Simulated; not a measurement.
**Phonons of SnPtW in the AlB2 type**

The plan: relax SnPtW in the AlB2 type, check its phonons, and, if the lattice is stable, compute its Eliashberg function and ρ(T).

Main program and level: unnamed code; DFT PBEsol, scalar-relativistic, plane waves, PAW; PAW set soft_1.

The structure was built from a prototype and need not be the compound's stable phase.

### 1. The structure

The structure is hexagonal, space group P-6m2 (No. 187). Conventional cell: a = 3.992 Å, b = 3.992 Å, c = 4.191 Å, α = 90.00°, β = 90.00°, γ = 120.00°. Nearest to W lie 6 Pt at 3.11 Å and 6 Sn at 3.11 Å. Nearest to Sn lie 3 Pt at 2.30 Å and 6 W at 3.11 Å. Pt has 3 Sn at 2.30 Å and 6 W at 3.11 Å nearest. Farther neighbours are not listed.

### 2. Rough relaxation

Large forces or a large pressure at the start call for a first relaxation with loose thresholds.

Contents of input.yaml:

```yaml
crystal:
  lattice:
    - [3.99172, 0.0, 0.0]
    - [-1.99586, 3.45693, 0.0]
    - [0.0, 0.0, 4.19131]
  atoms:
    - { symbol: W, position: [0.0, 0.0, 0.0] }
    - { symbol: Sn, position: [0.33333333, 0.66666667, 0.5] }
    - { symbol: Pt, position: [0.66666667, 0.33333333, 0.5] }
kpoints:
  mp_grid: { grid: [6, 6, 6] }
hamiltonian:
  xc: pbesol
  pseudopotentials: { kind: paw, paw: { folder: soft_1 }, xc_functional: pbe }
scf:
  occupations: { method: gaussian, width: 0.1 }
output:
  forces: true
  stress: true
  eigenvalues: true
relax:
  adjacent_minimum: "off"
  f_tol: 0.05
  max_steps: 80
  cell: { stress_tol: 0.5 }
```

Run with:

```
dft run input.yaml --threads 4 --pin off --max-ram 12288MiB --backend cpu --events-out ev --progress --plain --runs-dir out
```

Numbers of over 12 decimals in the logs are rounded to 6 here.

What it wrote:

```text
The last accepted step is kept in <dir> (removed where the run ends without a failure and the disk answers)
Engine: dft, x86_64-unknown-linux-gnu
Pseudopotentials: kind: paw
Pseudopotential: W, paw, valence charge 14, recommended cutoff 420 eV (normal), soft_1/W.paw
Pseudopotential: Sn, paw, valence charge 14, recommended cutoff 420 eV (normal), soft_1/Sn.paw
Pseudopotential: Pt, paw, valence charge 18, recommended cutoff 420 eV (normal), soft_1/Pt.paw
Functional definition: PBEsol
  exchange = pbesol_x
  correlation = pbesol_c
Crystal: 3 atoms, lattice volume = 57.836 Å³
Basis set: ecut = 420 eV, 1131 PW (Γ), exchange–correlation on 54×54×60 points (8 copies of the dense FFT grid, shifted against one another)
Bands: 28, of which v1, the nominal top of the filled ones, is band 23 counted from 1 (22 counted from 0)
Symmetry: 12 space group operations
Space group: P-6m2 (ITA 187), of the structure as read, at distance tolerance 3.9e-5 Å
k-points: 28 of 216 (time reversal used)
Non-local potential: W, projectors of the file, l = 0: 3, l = 1: 2, l = 2: 2, l = 3: 1
Non-local potential: Sn, projectors of the file, l = 0: 2, l = 1: 2, l = 2: 2, l = 3: 1
Non-local potential: Pt, projectors of the file, l = 0: 3, l = 1: 2, l = 2: 2, l = 3: 1
PAW form: soft (Blöchl's): semilocal exchange-correlation on the pseudo side does not see the compensation charge
PAW frozen core: W, regenerated for the run's functional, and the local potential with it (the file was generated under x = pbe(κ = 0.804, μ = 0.219515), c = pbe(β = 0.066725))
PAW frozen core: Sn, regenerated for the run's functional, and the local potential with it (the file was generated under x = pbe(κ = 0.804, μ = 0.219515), c = pbe(β = 0.066725))
PAW frozen core: Pt, regenerated for the run's functional, and the local potential with it (the file was generated under x = pbe(κ = 0.804, μ = 0.219515), c = pbe(β = 0.066725))
PAW one-centre angular grid: W, 590 points (default); XC on 64 Gauss nodes
PAW one-centre angular grid: Sn, 590 points (default); XC on 64 Gauss nodes
PAW one-centre angular grid: Pt, 590 points (default); XC on 64 Gauss nodes
Initial density: superposition of atomic densities (chi_scale 0.1, normalization cell, long waves kept (reshape's long-wave potential 0.00 eV rms))
Initial wavefunctions: pseudopotential atomic-orbital guess
Functional: x = pbesol(κ = 0.804, μ = 0.123457), c = pbesol(β = 0.046)
SCF iter   1: F=—  HF=-28590.012832 eV  |F-HF|=—  |Δ(HF+E_count)|=         —  Δρ=7.61e-2  dr2=4.58e0  ethr=3.10e-3  ⟨swp⟩=5.9  Hψ=3255  notcnv=0
preconditioner: auto → Resta (q_TF=auto, 2.626 Å⁻¹)  ε∞=5.3  [insulator: Δε(μ)=0.346 eV  Ē_g=12.836 eV  σ=0.100 eV  W_gap=0.54  n_scr=20 (ndim 8)  ℏωp=26.7 eV  f_vac=0.000  D(μ)=0.54/eV (n_scr^D=0)  ε∞_Penn≈5.3]
SCF iter   2: F=—  HF=-28589.014903 eV  |F-HF|=—  |Δ(HF+E_count)|=   9.98e-1  Δρ=3.42e-2  dr2=1.00e0  ethr=3.10e-3  ⟨swp⟩=2.0  Hψ=1348  notcnv=0  defer=10
SCF iter   3: F=—  HF=-28588.778841 eV  |F-HF|=—  |Δ(HF+E_count)|=   2.36e-1  Δρ=5.27e-3  dr2=1.50e-2  ethr=2.18e-3  ⟨swp⟩=2.0  Hψ=1154  notcnv=0  defer=10
SCF iter   4: F=—  HF=-28588.777797 eV  |F-HF|=—  |Δ(HF+E_count)|=   1.04e-3  Δρ=1.01e-3  dr2=4.03e-4  ethr=3.26e-5  ⟨swp⟩=1.6  Hψ=1055  notcnv=0  defer=5
SCF iter   5: F=—  HF=-28588.777859 eV  |F-HF|=—  |Δ(HF+E_count)|=   6.21e-5  Δρ=2.02e-4  dr2=2.07e-5  ethr=8.77e-7  ⟨swp⟩=2.9  Hψ=1446  notcnv=0  defer=5
SCF iter   6: F=—  HF=-28588.777846 eV  |F-HF|=—  |Δ(HF+E_count)|=   1.32e-5  Δρ=5.30e-5  dr2=1.81e-6  ethr=4.50e-8  ⟨swp⟩=2.1  Hψ=1095  notcnv=0  defer=5
SCF iter   7: F=-28588.777846 eV  HF=-28588.777846 eV  |F-HF|=2.91e-8  |Δ(HF+E_count)|=   4.80e-7  Δρ=1.14e-5  dr2=8.04e-8  ethr=2.17e-10  ⟨swp⟩=5.9  Hψ=4104  notcnv=0
SCF 1 converged in 7 iterations: F = -28588.777846 eV  dr2 = 8.04e-8
  greatest PAW one-centre occupation: 1.000 electrons in one spin orbital (limit 2), on the Pt atom at site 2 (counted from 0), in its partial waves of l = 0
relax step   1: F+E_penalty+E_count = -28588.77784555 eV  Δ(F+E_penalty+E_count) = +0.000e0 eV  max|allowed force component| = 2.220e-16 eV/Å  Δτ_max = 0.0000 Å  P = +11.929 GPa  Ω = 57.836 Å³  (7 SCF iters, dr2 threshold 1.00e-7 eV, accepted)
Crystal: 3 atoms, lattice volume = 59.289 Å³
Basis set: ecut = 420 eV, 1141 PW (Γ), exchange–correlation on 54×54×60 points (8 copies of the dense FFT grid, shifted against one another)
Initial density: handed on by an earlier stage of this run
Initial wavefunctions: those handed on with the density
iter 1 solved again at ethr=2.80e-5 eV; its pass at ethr=3.10e-3 eV (dr2=1.29e-2 eV) is discarded
SCF iter   1: F=—  HF=-28589.753511 eV  |F-HF|=—  |Δ(HF+E_count)|=         —  Δρ=4.71e-3  dr2=1.26e-2  ethr=2.80e-5  ⟨swp⟩=2.6  Hψ=4622  notcnv=0
preconditioner: auto → Resta (q_TF=auto, 2.615 Å⁻¹)  ε∞=6.0  [insulator: Δε(μ)=0.162 eV  Ē_g=11.858 eV  σ=0.100 eV  W_gap=0.50  n_scr=20 (ndim 8)  ℏωp=26.4 eV  f_vac=0.000  D(μ)=0.45/eV (n_scr^D=0)  ε∞_Penn≈6.0]
SCF iter   2: F=—  HF=-28589.753283 eV  |F-HF|=—  |Δ(HF+E_count)|=   2.28e-4  Δρ=2.52e-3  dr2=3.41e-3  ethr=2.74e-5  ⟨swp⟩=1.0  Hψ=784  notcnv=0
SCF iter   3: F=—  HF=-28589.753219 eV  |F-HF|=—  |Δ(HF+E_count)|=   6.39e-5  Δρ=3.66e-4  dr2=9.22e-5  ethr=7.41e-6  ⟨swp⟩=1.2  Hψ=798  notcnv=0
SCF iter   4: F=—  HF=-28589.753220 eV  |F-HF|=—  |Δ(HF+E_count)|=   4.44e-7  Δρ=8.24e-5  dr2=3.76e-6  ethr=2.00e-7  ⟨swp⟩=2.1  Hψ=1173  notcnv=0
SCF iter   5: F=—  HF=-28589.753219 eV  |F-HF|=—  |Δ(HF+E_count)|=   4.38e-7  Δρ=2.40e-5  dr2=4.26e-7  ethr=8.17e-9  ⟨swp⟩=2.0  Hψ=1162  notcnv=0
SCF iter   6: F=-28589.753219 eV  HF=-28589.753219 eV  |F-HF|=9.18e-9  |Δ(HF+E_count)|=   6.02e-8  Δρ=5.59e-6  dr2=2.12e-8  ethr=6.52e-10  ⟨swp⟩=5.7  Hψ=2990  notcnv=0
SCF 2 converged in 6 iterations: F = -28589.753219 eV  dr2 = 2.12e-8
relax step   2: F+E_penalty+E_count = -28589.75321941 eV  Δ(F+E_penalty+E_count) = -9.754e-1 eV  max|allowed force component| = 2.344e-16 eV/Å  Δτ_max = 0.0000 Å  P = -1.422 GPa  Ω = 59.289 Å³  energy of the carried Pulay correction = -4.365e-4 eV  (6 SCF iters, dr2 threshold 3.00e-7 eV, accepted)
Crystal: 3 atoms, lattice volume = 57.431 Å³
Basis set: ecut = 420 eV, 1135 PW (Γ), exchange–correlation on 54×54×60 points (8 copies of the dense FFT grid, shifted against one another)
iter 1 solved again at ethr=7.39e-5 eV; its pass at ethr=3.10e-3 eV (dr2=3.40e-2 eV) is discarded
SCF iter   1: F=—  HF=-28590.258943 eV  |F-HF|=—  |Δ(HF+E_count)|=         —  Δρ=5.57e-3  dr2=3.36e-2  ethr=7.39e-5  ⟨swp⟩=1.5  Hψ=4178  notcnv=0
[...]
SCF iter   5: F=-28590.253984 eV  HF=-28590.253984 eV  |F-HF|=1.30e-7  |Δ(HF+E_count)|=   8.85e-8  Δρ=1.56e-5  dr2=1.69e-7  ethr=5.58e-9  ⟨swp⟩=2.7  Hψ=1318  notcnv=0
SCF iter   6: F=-28590.253984 eV  HF=-28590.253984 eV  |F-HF|=5.84e-9  |Δ(HF+E_count)|=   3.57e-8  Δρ=3.51e-6  dr2=8.02e-9  ethr=3.68e-10  ⟨swp⟩=3.0  Hψ=2912  notcnv=0
SCF 3 converged in 6 iterations: F = -28590.253984 eV  dr2 = 8.02e-9
relax step   3: F+E_penalty+E_count = -28590.25398395 eV  Δ(F+E_penalty+E_count) = -5.008e-1 eV  max|allowed force component| = 3.947e-16 eV/Å  Δτ_max = 0.0000 Å  P = -1.184 GPa  Ω = 57.431 Å³  energy of the carried Pulay correction = +5.212e-5 eV  (6 SCF iters, dr2 threshold 3.00e-7 eV, accepted)
[... from here on, the SCF cycles and remarks between the steps are left out ...]
relax step   4: F+E_penalty+E_count = -28590.70094351 eV  Δ(F+E_penalty+E_count) = -4.470e-1 eV  max|allowed force component| = 1.850e-16 eV/Å  Δτ_max = 0.0000 Å  P = -1.126 GPa  Ω = 55.708 Å³  energy of the carried Pulay correction = +5.188e-4 eV  (6 SCF iters, dr2 threshold 3.00e-7 eV, accepted)
relax step   5: F+E_penalty+E_count = -28591.10081424 eV  Δ(F+E_penalty+E_count) = -3.999e-1 eV  max|allowed force component| = 1.480e-16 eV/Å  Δτ_max = 0.0000 Å  P = -0.141 GPa  Ω = 53.872 Å³  energy of the carried Pulay correction = +1.035e-3 eV  (6 SCF iters, dr2 threshold 3.00e-7 eV, accepted)
relax step   6: F+E_penalty+E_count = -28591.49781044 eV  Δ(F+E_penalty+E_count) = -3.970e-1 eV  max|allowed force component| = 1.357e-16 eV/Å  Δτ_max = 0.0000 Å  P = +1.207 GPa  Ω = 52.162 Å³  energy of the carried Pulay correction = +1.530e-3 eV  (6 SCF iters, dr2 threshold 3.00e-7 eV, accepted)
relax step   7: F+E_penalty+E_count = -28591.81425831 eV  Δ(F+E_penalty+E_count) = -3.164e-1 eV  max|allowed force component| = 7.864e-17 eV/Å  Δτ_max = 0.0000 Å  P = +3.511 GPa  Ω = 50.606 Å³  energy of the carried Pulay correction = +1.992e-3 eV  (6 SCF iters, dr2 threshold 3.00e-7 eV, accepted)
relax step   8: F+E_penalty+E_count = -28591.74388097 eV  Δ(F+E_penalty+E_count) = +7.038e-2 eV  max|allowed force component| = 1.465e-16 eV/Å  Δτ_max = 0.0000 Å  P = -11.454 GPa  Ω = 54.107 Å³  energy of the carried Pulay correction = +8.878e-4 eV  (6 SCF iters, dr2 threshold 3.00e-7 eV, rejected (line search))
relax step   9: F+E_penalty+E_count = -28591.86476661 eV  Δ(F+E_penalty+E_count) = -5.051e-2 eV  max|allowed force component| = 8.172e-17 eV/Å  Δτ_max = 0.0000 Å  P = +2.182 GPa  Ω = 50.583 Å³  energy of the carried Pulay correction = +1.983e-3 eV  (8 SCF iters, accepted)
relax step  10: F+E_penalty+E_count = -28591.86868509 eV  Δ(F+E_penalty+E_count) = -3.918e-3 eV  max|allowed force component| = 2.066e-16 eV/Å  Δτ_max = 0.0000 Å  P = +0.032 GPa  Ω = 51.087 Å³  energy of the carried Pulay correction = +1.824e-3 eV  (6 SCF iters, dr2 threshold 3.00e-7 eV, accepted)
Basis set: ecut = 420 eV, 987 PW (Γ), exchange–correlation on 64×64×40 points (8 copies of the dense FFT grid, shifted against one another)
Initial wavefunctions: pseudopotential atomic-orbital guess (no wavefunctions were taken with the density)
iter 1 solved again at ethr=1.63e-7 eV; its pass at ethr=3.10e-3 eV (dr2=7.49e-5 eV) is discarded
SCF iter   1: F=—  HF=-28591.874809 eV  |F-HF|=—  |Δ(HF+E_count)|=         —  Δρ=1.48e-3  dr2=4.33e-5  ethr=1.63e-7  ⟨swp⟩=3.1  Hψ=4958  notcnv=0
preconditioner: auto → none  [metal: Δε(μ)=0.059 eV  Ē_g=12.614 eV  σ=0.100 eV  W_gap=0.32  n_scr=8 (ndim 8)  ℏωp=28.5 eV  f_vac=0.000  D(μ)=3.90/eV (n_scr^D=44)]
SCF iter   2: F=—  HF=-28591.875114 eV  |F-HF|=—  |Δ(HF+E_count)|=   3.05e-4  Δρ=7.33e-4  dr2=8.69e-6  ethr=9.42e-8  ⟨swp⟩=1.4  Hψ=1054  notcnv=0
SCF iter   3: F=—  HF=-28591.875219 eV  |F-HF|=—  |Δ(HF+E_count)|=   1.05e-4  Δρ=1.03e-4  dr2=6.59e-7  ethr=1.89e-8  ⟨swp⟩=1.0  Hψ=784  notcnv=0
SCF iter   4: F=—  HF=-28591.875222 eV  |F-HF|=—  |Δ(HF+E_count)|=   3.05e-6  Δρ=6.76e-6  dr2=7.04e-9  ethr=1.43e-9  ⟨swp⟩=2.1  Hψ=1234  notcnv=0
iter 5 did not close the SCF: its close was put off for the readings that it lacked (scf_convergence_deferred on its scf_iter line)
SCF iter   5: F=-28591.875222 eV  HF=-28591.875222 eV  |F-HF|=1.09e-11  |Δ(HF+E_count)|=   4.71e-9  Δρ=1.42e-6  dr2=3.51e-10  ethr=1.53e-11  ⟨swp⟩=2.1  Hψ=1116  notcnv=0
SCF iter   6: F=-28591.875222 eV  HF=-28591.875222 eV  |F-HF|=3.64e-12  |Δ(HF+E_count)|=  1.27e-10  Δρ=3.02e-7  dr2=2.12e-11  ethr=1.00e-12  ⟨swp⟩=2.6  Hψ=2541  notcnv=0
SCF 11 converged in 6 iterations: F = -28591.875222 eV  dr2 = 2.12e-11
relax step  11: F+E_penalty+E_count = -28591.87522183 eV  Δ(F+E_penalty+E_count) = -6.537e-3 eV  max|allowed force component| = 2.066e-16 eV/Å  Δτ_max = 0.0000 Å  P = +0.292 GPa  Ω = 51.087 Å³  stress off target by 3.62e-1 GPa  SCF on the basis re-selected at this cell (its energy is not comparable with the rows above)  (6 SCF iters)
basis re-selected at this cell: Δ(F+E_penalty+E_count) = -6.537e-3 eV, ΔP = +0.260 GPa vs the last step (what re-selecting the basis moved, of the pressure what is left beyond the Pulay correction that the steps carried, after the strain that the cell walked since its last selection, with what the two solves' SCF thresholds leave and, on support functions, any second-order correction that the steps lacked; it is no measure of the basis error at this ecutwfc). The dense FFT grid was sized anew with the basis: this SCF ran on 32×32×20 points, the steps before it on 27×27×30, so part of this shift can come from that change (see relax.cell in the input reference). [rest of the remark cut]
SCF converged after 6 iterations
Free energy (F): -28591.875222 eV
Harris-Foulkes:  -28591.875222 eV  (|F-HF|=3.64e-12)
Internal energy: -28591.855677 eV  (E = F + TS)
E sigma→0 (E₀):  -28591.865450 eV
Entropy (-TS):   -0.019545 eV (-6.515 meV/atom)
Fermi energy:    20.255936 eV
--- Per-component energies (eV) ---
  E_band       = -267.287745
  E_kinetic    = 1190.989881
  E_local      = -2951.693568  (includes V_loc(G=0)·N_el)
  E_nonlocal   = 332.453082
  E_hartree    = 1277.631243
  E_xc         = -622.571583
  E_vxc        = -583.949608  (∫ρ·V_xc dr)
  E_paw        = -22094.822792  (= ΣΔE_a)
  E_vpaw       = -810.351367  (= ΣTr[D̂ρ^β])
  E_aug_tail   = 0.001543  (compensation charges beyond the density's cutoff)
  E_ewald      = -5724.637212
  E_core_change = 0.793729  (= ΣΔE_core)
  E_smearing   = -0.019545  (= −TS)
  E_closure    = 0.000000  (closes the sum)
  Σ components = -28591.875222   (vs F -28591.875222, Δ=0.00e0)
--- Forces (eV/Å), atoms counted from 1 ---
  atom   1  W      0.00000000     0.00000000     0.00000000
  atom   2  Sn    -0.00000000     0.00000000    -0.00000000
  atom   3  Pt    -0.00000000     0.00000000    -0.00000000
  max |Σ_I F_I| component: 3.79e-16 eV/Å
--- Stress (GPa, compression-positive) ---
        0.361627       0.000000       0.000000
        0.000000       0.361627       0.000000
        0.000000       0.000000       0.153437
  P = ⅓ Tr σ = 0.2922 GPa (2.922 kbar)
--- Band table (eV; the first three rows and the last of 28) ---
  k-point 0: bands = [... 19 lower, 17.4301, 17.6123, 17.6123, 20.8489, 21.7278, 21.7278, 23.7745, 23.7745, ... 1 higher]
  k-point 1: bands = [... 19 lower, 17.7802, 18.4355, 18.4355, 20.8635, 20.8635, 21.1041, 22.9988, 25.1061, ... 1 higher]
  k-point 2: bands = [... 19 lower, 19.3016, 19.3016, 19.4588, 20.3682, 20.3682, 21.6239, 22.1118, 24.5810, ... 1 higher]
  k-point 27: bands = [... 19 lower, 17.1347, 18.3810, 18.6303, 19.7641, 21.3502, 21.6534, 22.4047, 22.4135, ... 1 higher]
--- Relaxed structure (10 steps of the walk, 9 accepted, 1 SCFs on fresh bases) ---
  F+E_penalty+E_count = -28591.87522183 eV   max|allowed force component| = 2.066e-16 eV/Å   (the final SCF, on the basis selected at the relaxed cell)
  cell:  # Å, volume = 51.0872 Å³
    - [4.514480, 0, 0.0]
    - [-2.257240, 3.909654, 0.0]
    - [0.0, 0.0, 2.894448]
  atoms:
    - { symbol: W, position: [0, 0, 0.0] }
    - { symbol: Sn, position: [0.333333, 0.666667, 0.5] }
    - { symbol: Pt, position: [0.666667, 0.333333, 0.5] }
```

Run time: 17 s. Hardware: 4 threads of Intel Xeon Platinum 8488C (Sapphire Rapids), shared host; peak memory 0.57 GiB; 63 s of CPU time.

The steps of the relaxation:

| step | energy less that of the first step (eV) | largest force component (eV/Å) | pressure (GPa) | volume (Å³) |
| --- | --- | --- | --- | --- |
| 1 | 0.0000 | 0.0000 | 11.93 | 57.84 |
| 2 | -0.9754 | 0.0000 | -1.42 | 59.29 |
| 3 | -1.4761 | 0.0000 | -1.18 | 57.43 |
| 4 | -1.9231 | 0.0000 | -1.13 | 55.71 |
| 5 | -2.3230 | 0.0000 | -0.14 | 53.87 |
| 6 | -2.7200 | 0.0000 | 1.21 | 52.16 |
| 7 | -3.0364 | 0.0000 | 3.51 | 50.61 |
| 8 | -2.9660 | 0.0000 | -11.45 | 54.11 |
| 9 | -3.0869 | 0.0000 | 2.18 | 50.58 |
| 10 | -3.0908 | 0.0000 | 0.03 | 51.09 |
| 11* | -3.0974 | 0.0000 | 0.29 | 51.09 |

Relaxation steps marked * repeat the geometry before them on a plane-wave basis chosen anew for their cell, so energy and pressure can jump there. Relaxation step 8 was tried and not accepted.

Forces are held to the 12 operations that the run works with; a distortion that breaks them can't arise in this run.

| cell as run | before | after | change |
| --- | --- | --- | --- |
| a (Å) | 3.992 | 4.514 | +13.1 % |
| b (Å) | 3.992 | 4.514 | +13.1 % |
| c (Å) | 4.191 | 2.894 | -30.9 % |
| volume (Å³/atom) | 19.28 | 17.03 | -11.7 % |

Final coordinates:

```xyz
3
Lattice="4.5145 0.0000 0.0000 -2.2572 3.9097 0.0000 0.0000 0.0000 2.8944" Properties=species:S:1:pos:R:3 pbc="T T T"
W     0.0000    0.0000    0.0000
Sn    0.0000    2.6064    1.4472
Pt    2.2572    1.3032    1.4472
```

This step gave:

```
pressure          : 0.2922 GPa
volume per atom   : 17.03 Å³/atom
metallic on mesh  : yes
gap on the k-mesh : 0 eV
```

The largest force is now zero by symmetry and the largest stress component 0.36 GPa.

### 3. Relaxing cell and atoms

The structure is brought to rest under this functional.

input.yaml, the sections that differ from step 2:

```yaml
crystal:
  lattice:
    - [4.5144795613, 0.0, 0.0]
    - [-2.2572397807, 3.909653985, 0.0]
    - [0.0, 0.0, 2.8944482486]
  atoms:
    - { symbol: W, position: [0.0, 0.0, 0.0] }
    - { symbol: Sn, position: [0.3333333333, 0.6666666667, 0.5] }
    - { symbol: Pt, position: [0.6666666667, 0.3333333333, 0.5] }
kpoints:
  mp_grid: { grid: [9, 9, 10] }
relax:
  adjacent_minimum: "off"
  f_tol: 0.005
  max_steps: 80
  cell: { stress_tol: 0.05 }
# hamiltonian, scf, output: as in step 2
```

What it wrote:

```text
[the first part of the log is left out]
  E_paw        = -22094.784580  (= ΣΔE_a)
  E_vpaw       = -810.294369  (= ΣTr[D̂ρ^β])
  E_aug_tail   = 0.001523  (compensation charges beyond the density's cutoff)
  E_ewald      = -5723.874473
  E_core_change = 0.793729  (= ΣΔE_core)
  E_smearing   = -0.020072  (= −TS)
  E_closure    = -0.000000  (closes the sum)
  Σ components = -28591.886911   (vs F -28591.886911, Δ=0.00e0)
[...]
--- Stress (GPa, compression-positive) ---
       -0.038201      -0.000000       0.000000
       -0.000000      -0.038201       0.000000
        0.000000       0.000000      -0.032320
  P = ⅓ Tr σ = -0.0362 GPa (-0.362 kbar)
--- Band table (eV; the first three rows and the last of 72) ---
[...]
--- Relaxed structure (3 steps of the walk, 3 accepted, 1 SCFs on fresh bases) ---
[...]
cell:  # Å, volume = 51.1279 Å³
    - [4.524381, 2.8930983721686717e-11, 0]
    - [-2.262190, 3.918229, 0]
    - [0, 0, 2.884089]
  atoms:
    - { symbol: W, position: [0, 0, 0] }
    - { symbol: Sn, position: [0.333333, 0.666667, 0.500000] }
    - { symbol: Pt, position: [0.666667, 0.333333, 0.500000] }
```

The job ended after 13 s (4 threads; peak memory 0.61 GiB; 49 s of CPU time).

The steps of the relaxation:

| step | energy less that of the first step (eV) | largest force component (eV/Å) | pressure (GPa) | volume (Å³) |
| --- | --- | --- | --- | --- |
| 1 | 0.0000 | 0.0000 | 0.23 | 51.09 |
| 2 | -0.0004 | 0.0000 | -0.13 | 51.13 |
| 3 | -0.0008 | 0.0000 | -0.04 | 51.13 |
| 4 | -0.0008 | 0.0000 | -0.04 | 51.13 |

The log counts 1 steps on a newly chosen plane-wave basis, not all of them marked here; energy and pressure can jump at such steps.

| conventional cell, symmetrised | before | after | change |
| --- | --- | --- | --- |
| a (Å) | 4.514 | 4.524 | +0.2 % |
| b (Å) | 4.514 | 4.524 | +0.2 % |
| c (Å) | 2.894 | 2.884 | -0.4 % |
| volume (Å³/atom) | 17.03 | 17.04 | +0.1 % |

The relaxed structure:

```cif
data_structure
_symmetry_space_group_name_H-M 'P 1'
_symmetry_Int_Tables_number 1
_cell_length_a 4.5244
_cell_length_b 4.5244
_cell_length_c 2.8841
_cell_angle_alpha 90.000
_cell_angle_beta 90.000
_cell_angle_gamma 120.000
_cell_volume 51.13
loop_
_atom_site_label
_atom_site_type_symbol
_atom_site_fract_x
_atom_site_fract_y
_atom_site_fract_z
_atom_site_occupancy
W1 W 0.00000 0.00000 0.00000 1
Sn2 Sn 0.33333 0.66667 0.50000 1
Pt3 Pt 0.66667 0.33333 0.50000 1
```

Numbers from this step:

- pressure: -0.03624 GPa
- volume per atom: 17.04 Å³/atom

The largest force is now zero by symmetry and the largest stress component 0.038 GPa.

(Part 1 of 3 ends here.)

[Logs are printed without paths, hosts, clocks, repeated set-up lines and the standing remarks that a program may print on its own settings, such as how far it seeks lower states.]

[Hosts, paths, dates, database ids (printed as entryN), source tags and the programs' standing remarks are cut or masked in the printed files.]
